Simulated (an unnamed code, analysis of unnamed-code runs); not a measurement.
Entries from a set of simulations; values are calculated unless marked as measured.

## Core levels around vanadium_Li in LiCl (Fm-3m)

The cell holds 64 atoms: 31 Li, 32 Cl and 1 V. Its edges and angles: a = 10.296 Å, b = 10.296 Å, c = 10.296 Å, α = 90.0°, β = 90.0°, γ = 90.0°. It derives from LiCl (space group Fm-3m). Nearest the centre at fractional (0.500, 0.500, 0.500): V57 at 0.00 Å, Cl63 at 2.49 Å, Cl53 at 2.49 Å, Cl62 at 2.49 Å, Cl46 at 2.49 Å, Cl61 at 2.49 Å, Cl31 at 2.49 Å, Li51 at 3.72 Å. The cell carries charge +2.

- method: plane-wave PAW DFT, PBE; single point of a charged defect supercell with a full core hole on one atom (and 1 further level or step)
- program: the unnamed code and analysis of the unnamed code runs 0.2.0
- settings of one run: cutoff 420 eV, 1×1×1 k-mesh, smearing width 0.01 eV, host energy dense -643.917 eV/atom, host miss at planned k 0.00617407 eV/atom, planned k 1x1x1 Gamma-centred, hole atom 21, distance 7.715 Å, cell from the host's, relaxed in a run of its own
- cost: 6 runs, 95 s in all on 4 threads of Arm Neoverse V2, shared host (the runs of this entry)
- notes: The cell carries charge +2 in a uniform background. The run is spin-polarised, with a total moment of 3.00 μB a cell (absolute 3.30). One k-point samples the zone, so gaps and level spacings can miss the band edges. The program’s warnings: stability check not made. What this leaves open: sampling at the zone centre alone can move energies of charged and open-shell states by tenths of an eV or more in cells of this size; PBE makes the gap too small and tends to spread out bound carriers.
- shift of Cl 2p on Cl63, 2.5 Å from the centre: +0.32 eV
- shift of Cl 2p on Cl21, 5.7 Å from the centre: +0.08 eV
- shift of Cl 2p on Cl56, 4.4 Å from the centre: -0.03 eV

The largest shift is +0.32 eV, on Cl63: the images of the charged defect can move it by tenths of an eV, so its size isn't settled. Total-energy differences hold the final-state screening. The far atom is only some ångströms off, so it stands for the bulk roughly; holes see their images.

[Hosts, paths, dates, database ids (printed as entryN), source tags and the programs' standing remarks are cut or masked in the printed files.]
